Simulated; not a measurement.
# Scatterers in a linear Cu chain, part 2 of 5

Aim: how strongly do single defects scatter electrons in this chain?

DFT PBEsol, plane waves, PAW; relaxation of a chain's period (the session's first sound run).

So far. Step 2 (Relaxation of atoms and period): The cell's length comes to 2.255 Å with no moment.

**3. The wire at its relaxed period**

This step: DFT PBEsol, plane waves, PAW; channels and complex bands of a perfect chain.

At the relaxed period the Bloch states of the perfect chain are found at each energy: those that move forward count the open channels, and those that decay describe how a disturbance dies away inside the wire itself. An energy step of 0.035 eV is under the 0.039 eV that the program asks for its thermal average at 300 K.

The input, input.yaml:

```yaml
crystal:
  lattice:
    - [7.5, 0.0, 0.0]
    - [0.0, 7.5, 0.0]
    - [0.0, 0.0, 2.255292233]
  atoms:
    - { symbol: Cu, position: [0.5, 0.5, 0.0] }
kpoints:
  mp_grid: { grid: [1, 1, 36] }
scf:
  occupations: { method: fermi_dirac, width: 0.05 }
hamiltonian:
  xc: pbesol
output:
  transmission:
    e_range: [-2, 2]
    de: 0.035
    kmesh: [1, 1]
    reduced_basis: true
    leads: [[0, 0]]
```

The run is started by

```bash
$ dft run input.yaml --threads 4 --pin off --max-ram 8192MiB --backend cpu --events-out ev --progress --plain --runs-dir out
```

Numbers of over 12 decimals in the logs are rounded to 6 here.

What it wrote:

```text
[...]
Crystal: 1 atoms, lattice volume = 126.860 Å³
Basis set: ecut = 420 eV, 2479 PW (Γ)
Bands: 14, of which v1, the nominal top of the filled ones, is band 10 counted from 1 (9 counted from 0)
Symmetry: 16 space group operations
[...]
k-points: 19 of 36
[...]
SCF iter   1: F=—  HF=-6586.388952 eV  |F-HF|=—  |Δ(HF+E_count)|=         —  Δρ=3.75e-3  dr2=8.49e-3  ethr=1.77e-3  ⟨swp⟩=5.2  Hψ=1497  notcnv=0
[...]
SCF iter   7: F=-6586.390820 eV  HF=-6586.390820 eV  |F-HF|=2.94e-9  |Δ(HF+E_count)|=   2.99e-8  Δρ=1.40e-6  dr2=1.34e-9  ethr=5.26e-10  ⟨swp⟩=4.6  Hψ=800  notcnv=0
SCF 1 converged in 7 iterations: F = -6586.390820 eV  dr2 = 1.34e-9
[...]
transmission: 3 of 18 steps passed
transmission: 6 of 18 steps passed
[...]
transmission: 18 of 18 steps passed
SCF converged after 7 iterations
Free energy (F): -6586.390820 eV
[...]
Internal energy: -6586.376601 eV  (E = F + TS)
E sigma→0 (E₀):  -6586.383711 eV
Entropy (-TS):   -0.014220 eV (-14.220 meV/atom)
Fermi energy:    -3.290405 eV
[...]
--- Band table (eV; the first three rows and the last of 19) ---
  k-point 0: bands = [... 6 lower, -4.2230, -4.2205, -3.3652, -3.3652, -0.2037, -0.2037, 1.5849, 2.9176]
  k-point 1: bands = [... 6 lower, -4.2198, -4.2173, -3.3875, -3.3875, -0.1681, -0.1681, 1.6067, 2.9397]
  k-point 2: bands = [... 6 lower, -4.2104, -4.2080, -3.4518, -3.4518, -0.0637, -0.0637, 1.6722, 3.0061]
  k-point 18: bands = [... 6 lower, -3.8088, -3.8083, -3.4271, 0.8687, 3.9496, 6.9543, 6.9543, 8.6377]
--- Transmission ---
  basis      : 497 plane waves across, 3 finite elements along
  points     : 1, standing for a mesh of 1 x 1
  filling    : by the input's occupations and mesh, since the crystals that have channels conduct as metals do. If one of these is a semiconductor, that mesh has misplaced its level
  energies   : 115 from -2.000000 to 1.990000 eV about the Fermi level, 0.035000 eV apart; the leads are filled to 0.000000 eV, and channels, transmission and decay are at -0.005000 eV
  crystal 0  : Cu1, at the sites [0, 0], period 2.2553 Å: whole cells are its period
    offset         : up to 0.0000 Å between an atom of the period and one for which it stands
    filled         : 47.9 meV over the level at which it is neutral
    channels       : 1.000000e0 a spin
    conductance    : 1.5287e14 S/m² at 300 K; may be off by some 0.0 % by where its bands' edges are placed, 39.9 % from the distance to neutral
```

Wall time 6.7 s (4 threads of Intel Xeon Platinum 8488C (Sapphire Rapids), shared host); peak memory 0.48 GiB.

This step gave:

| Item | Value |
| --- | --- |
| energy at zero smearing | -6586.3837 eV |
| channels at the energy nearest the Fermi level, one spin | 1 |
| conductance of the lead as this run defines it | 1.110 G₀ |
| band gap | 0 eV |

Table of open channels of the lead, one spin by energy, zero at the Fermi level:

energy (eV), open channels of the lead, one spin and a bar from the least value:
```
    -2.00       1.00 
    -1.90       1.00 
    -1.79       3.00 ############
    -1.69       3.00 ############
    -1.58       3.00 ############
    -1.48       3.00 ############
    -1.37       3.00 ############
    -1.23       3.00 ############
    -1.12       4.00 ##################
    -1.02       4.00 ##################
    -0.92       6.00 ##############################
    -0.81       6.00 ##############################
    -0.70       6.00 ##############################
    -0.60       6.00 ##############################
    -0.49       4.00 ##################
    -0.39       4.00 ##################
    -0.28       4.00 ##################
    -0.18       4.00 ##################
    -0.07       3.00 ############
    -0.01       1.00 
     0.07       1.00 
     0.17       1.00 
     0.28       1.00 
     0.38       1.00 
     0.48       1.00 
     0.59       1.00 
     0.69       1.00 
     0.80       1.00 
     0.91       1.00 
     1.01       1.00 
     1.11       1.00 
     1.22       1.00 
     1.36       1.00 
     1.47       1.00 
     1.57       1.00 
     1.68       1.00 
     1.78       1.00 
     1.89       1.00 
     1.99       1.00
```

The slowest values at each energy, most degenerate partners merged, listed up to 1.5 1/Å. Im kz of the slowest decaying states against energy, zero at the Fermi level:

| energy (eV) | decay 1 (Å⁻¹) | decay 2 (Å⁻¹) | decay 3 (Å⁻¹) | decay 4 (Å⁻¹) |
| --- | --- | --- | --- | --- |
| -2.000 | 0.270 | 0.649 | 1.10 | 1.11 |
| -1.790 | 0.567 | 1.02 | 1.03 | 1.35 |
| -1.615 | 0.485 | 0.939 | 0.946 | 1.33 |
| -1.405 | 0.357 | 0.817 | 0.824 | 1.32 |
| -1.195 | 0.127 | 0.643 | 0.649 | 1.30 |
| -0.985 | 0.308 | 0.316 | 1.28 | 1.28 |
| -0.810 | 1.26 | 1.27 | 1.42 | - |
| -0.600 | 1.24 | 1.25 | 1.39 | - |
| -0.390 | 0.473 | 0.474 | 1.21 | 1.23 |
| -0.215 | 0.692 | 0.692 | 1.19 | 1.22 |
| -0.005 | 0.134 | 0.237 | 0.856 | 0.856 |
| 0.205 | 0.254 | 0.380 | 0.975 | 0.975 |
| 0.415 | 0.319 | 0.478 | 1.07 | 1.07 |
| 0.590 | 0.355 | 0.544 | 1.09 | 1.13 |
| 0.800 | 0.384 | 0.610 | 1.06 | 1.15 |
| 1.010 | 0.401 | 0.667 | 1.04 | 1.14 |
| 1.185 | 0.409 | 0.708 | 1.01 | 1.13 |
| 1.395 | 0.410 | 0.753 | 0.983 | 1.11 |
| 1.605 | 0.405 | 0.792 | 0.953 | 1.10 |
| 1.815 | 0.392 | 0.828 | 0.921 | 1.09 |

By hand: the program gives 1.5287 × 10^14 S/m² over the cell's cross-section of 56.25 Å² = 5.625 × 10^-19 m², so one cell conducts 8.599 × 10^-5 S. Divided by G0 = 2e²/h = 7.748 × 10^-5 S this is 1.11 G0, a resistance of 11.6 kΩ.

At the computed energy nearest the Fermi level there are 1 channel a spin, and the thermal average gives 1.11 G₀.

**4. Relaxing the junction, k-mesh 1×1×3, spin none**

This step: DFT PBEsol, plane waves, PAW; relaxation of a junction in a chain, ends held.

System of this step: linear Cu chain, one Cu replaced by Ge. The cell holds 13 atoms: 12 Cu and 1 Ge. Its edges and angles: a = 7.500 Å, b = 7.500 Å, c = 29.103 Å, α = 90.0°, β = 90.0°, γ = 90.0°. Regions: held atoms, 7 atoms (7 Cu); free atoms, 6 atoms (5 Cu and 1 Ge). Vacuum lies along a and b. The structure's axis is c.

6 atoms at the defect are free to relax, while 7 stay where the perfect chain has them, so that the ends still repeat as a lead.

The input, input.yaml:

```yaml
crystal:
  lattice:
    - [7.5, 0.0, 0.0]
    - [0.0, 7.5, 0.0]
    - [0.0, 0.0, 29.102799029]
  atoms:
    - { symbol: Cu, position: [0.5, 0.5, 0.0] }
    - { symbol: Cu, position: [0.5, 0.5, 0.077493997] }
    - { symbol: Cu, position: [0.5, 0.5, 0.154987995] }
    - { symbol: Cu, position: [0.5, 0.5, 0.232481992] }
    - { symbol: Cu, position: [0.5, 0.5, 0.30997599] }
    - { symbol: Cu, position: [0.5, 0.5, 0.387469987] }
    - { symbol: Ge, position: [0.5, 0.5, 0.461253001] }
    - { symbol: Cu, position: [0.5, 0.5, 0.535036015] }
    - { symbol: Cu, position: [0.5, 0.5, 0.612530013] }
    - { symbol: Cu, position: [0.5, 0.5, 0.69002401] }
    - { symbol: Cu, position: [0.5, 0.5, 0.767518008] }
    - { symbol: Cu, position: [0.5, 0.5, 0.845012005] }
    - { symbol: Cu, position: [0.5, 0.5, 0.922506003] }
kpoints:
  mp_grid: { grid: [1, 1, 3] }
scf:
  occupations: { method: fermi_dirac, width: 0.05 }
hamiltonian:
  xc: pbesol
relax:
  constraints: [{ sites: [0, 1, 2, 3, 10, 11, 12] }]
  f_tol: 0.03
  max_steps: 40
```

What it wrote:

```text
Warning: crystal.symmetry: narrowed to the stabiliser of the relax constraints — unitary ops 16 → 8; lowered at sites 3, 9 (the operations that carried what is held of a site onto what its image site leaves free; the constrained walk keeps no symmetry that its constraints do not admit)
[...]
Crystal: 13 atoms, lattice volume = 1637.032 Å³
Basis set: ecut = 420 eV, 32017 PW (Γ), exchange–correlation on 108×108×400 points (8 copies of the dense FFT grid, shifted against one another)
Bands: 146, of which v1, the nominal top of the filled ones, is band 121 counted from 1 (120 counted from 0)
Symmetry: 8 space group operations
k-points: 2 of 3 (time reversal used)
[...]
SCF iter   1: F=—  HF=-83289.108744 eV  |F-HF|=—  |Δ(HF+E_count)|=         —  Δρ=6.15e-3  dr2=3.74e0  ethr=1.77e-3  ⟨swp⟩=8.0  Hψ=1311  notcnv=0
[...]
SCF iter  15: F=-83288.897380 eV  HF=-83288.897385 eV  |F-HF|=4.75e-6  |Δ(HF+E_count)|=   3.75e-6  Δρ=1.96e-5  dr2=6.77e-6  ethr=9.30e-9  ⟨swp⟩=3.0  Hψ=748  notcnv=0
SCF 1 converged in 15 iterations: F = -83288.897380 eV  dr2 = 6.77e-6
[...]
relax step   1: F+E_penalty+E_count = -83288.89737996 eV  Δ(F+E_penalty+E_count) = +0.000e0 eV  max|allowed force component| = 7.315e-1 eV/Å  Δτ_max = 0.0000 Å  (15 SCF iters, dr2 threshold 2.25e-5 eV, accepted)
[...]
SCF iter   8: F=-83288.923459 eV  HF=-83288.923464 eV  |F-HF|=4.72e-6  |Δ(HF+E_count)|=   4.40e-6  Δρ=1.66e-5  dr2=5.51e-6  ethr=1.38e-8  ⟨swp⟩=3.0  Hψ=867  notcnv=0
SCF 2 converged in 8 iterations: F = -83288.923459 eV  dr2 = 5.51e-6
relax step   2: F+E_penalty+E_count = -83288.92345938 eV  Δ(F+E_penalty+E_count) = -2.608e-2 eV  max|allowed force component| = 3.193e-1 eV/Å  Δτ_max = 0.0324 Å  (8 SCF iters, dr2 threshold 3.34e-5 eV, accepted)
SCF iter   1: F=—  HF=-83288.932228 eV  |F-HF|=—  |Δ(HF+E_count)|=         —  Δρ=7.34e-4  dr2=1.71e-2  ethr=6.84e-5  ⟨swp⟩=3.5  Hψ=540  notcnv=0  defer=28
[...]
SCF iter   8: F=-83288.929809 eV  HF=-83288.929811 eV  |F-HF|=1.86e-6  |Δ(HF+E_count)|=   8.52e-6  Δρ=1.30e-5  dr2=2.08e-6  ethr=2.63e-9  ⟨swp⟩=3.0  Hψ=1043  notcnv=0
SCF 3 converged in 8 iterations: F = -83288.929809 eV  dr2 = 2.08e-6
relax step   3: F+E_penalty+E_count = -83288.92980872 eV  Δ(F+E_penalty+E_count) = -6.349e-3 eV  max|allowed force component| = 2.227e-2 eV/Å  Δτ_max = 0.0243 Å  (8 SCF iters, dr2 threshold 6.37e-6 eV, accepted)
[...]
SCF iter   5: F=-83288.929811 eV  HF=-83288.929811 eV  |F-HF|=4.87e-8  |Δ(HF+E_count)|=  7.57e-10  Δρ=1.49e-6  dr2=6.32e-8  ethr=4.13e-11  ⟨swp⟩=3.0  Hψ=974  notcnv=0
SCF 4 converged in 5 iterations: F = -83288.929811 eV  dr2 = 6.32e-8
relax step   4: F+E_penalty+E_count = -83288.92981108 eV  Δ(F+E_penalty+E_count) = -2.368e-6 eV  max|allowed force component| = 2.254e-2 eV/Å  Δτ_max = 0.0000 Å  (5 SCF iters, accepted)
SCF converged after 5 iterations
Free energy (F): -83288.929811 eV
[...]
Internal energy: -83288.775119 eV  (E = F + TS)
E sigma→0 (E₀):  -83288.852465 eV
Entropy (-TS):   -0.154692 eV (-11.899 meV/atom)
Fermi energy:    -2.988815 eV
[...]
--- Forces (eV/Å), atoms counted from 1 ---
  atom   1  Cu     0.00000000     0.00000000     0.07418384
  atom   2  Cu     0.00000000     0.00000000    -0.08954616
  atom   3  Cu    -0.00000000     0.00000000     0.07668829
  atom   4  Cu     0.00000000     0.00000000    -0.15698697
  atom   5  Cu     0.00000000     0.00000000     0.01059459
  atom   6  Cu     0.00000000     0.00000000    -0.02107838
  atom   7  Ge     0.00000000     0.00000000    -0.00000690
  atom   8  Cu     0.00000000     0.00000000     0.02253733
  atom   9  Cu    -0.00000000     0.00000000    -0.01227846
  atom  10  Cu    -0.00000000     0.00000000     0.01081668
  atom  11  Cu     0.00000000     0.00000000     0.06438633
  atom  12  Cu    -0.00000000     0.00000000     0.09537903
  atom  13  Cu    -0.00000000     0.00000000    -0.07468838
  max |Σ_I F_I| component: 8.34e-7 eV/Å
--- Relaxed structure (4 steps of the walk, 4 accepted, 0 SCFs on fresh bases) ---
  F+E_penalty+E_count = -83288.92981108 eV   max|allowed force component| = 2.254e-2 eV/Å
  atoms:
    - { symbol: Cu, position: [0.5, 0.5, -2.692307557450313e-10] }
    - { symbol: Cu, position: [0.5, 0.5, 0.077494] }
    - { symbol: Cu, position: [0.5, 0.5, 0.154988] }
    - { symbol: Cu, position: [0.5, 0.5, 0.232482] }
    - { symbol: Cu, position: [0.5, 0.5, 0.309705] }
    - { symbol: Cu, position: [0.5, 0.5, 0.386262] }
    - { symbol: Ge, position: [0.5, 0.5, 0.461624] }
    - { symbol: Cu, position: [0.5, 0.5, 0.536986] }
    - { symbol: Cu, position: [0.5, 0.5, 0.613545] }
    - { symbol: Cu, position: [0.5, 0.5, 0.690793] }
    - { symbol: Cu, position: [0.5, 0.5, 0.767518] }
    - { symbol: Cu, position: [0.5, 0.5, 0.845012] }
    - { symbol: Cu, position: [0.5, 0.5, 0.922506] }
```

The job ended after 32 s (4 threads; peak memory 2.3 GiB; 2 min of CPU time).

The steps of the relaxation:

| step | energy less that of the first step (eV) | largest force component (eV/Å) |
| --- | --- | --- |
| 1 | 0.0000 | 0.7315 |
| 2 | -0.0261 | 0.3194 |
| 3 | -0.0324 | 0.0223 |
| 4 | -0.0324 | 0.0225 |

The atoms that moved most (Å):

| atom | dx | dy | dz | length |
| --- | --- | --- | --- | --- |
| Cu8 | 0.000 | 0.000 | 0.057 | 0.057 |
| Cu6 | 0.000 | 0.000 | -0.035 | 0.035 |
| Cu9 | 0.000 | 0.000 | 0.030 | 0.030 |
| Cu10 | 0.000 | 0.000 | 0.022 | 0.022 |
| Ge7 | 0.000 | 0.000 | 0.011 | 0.011 |
| Cu5 | 0.000 | 0.000 | -0.008 | 0.008 |

This step gave:

```
energy at zero smearing : -83288.8525 eV
```

The largest force component on a free atom ends at 0.023 eV/Å, under the limit of 0.03. Ge ends nearest to Cu at 2.19 Å and Cu at 2.19 Å.

(Part 2 of 5 ends here.)

[Logs are printed without paths, hosts, clocks, repeated set-up lines and the standing remarks that a program may print on its own settings, such as how far it seeks lower states.]

[Hosts, paths, dates, database ids (printed as entryN), source tags and the programs' standing remarks are cut or masked in the printed files.]
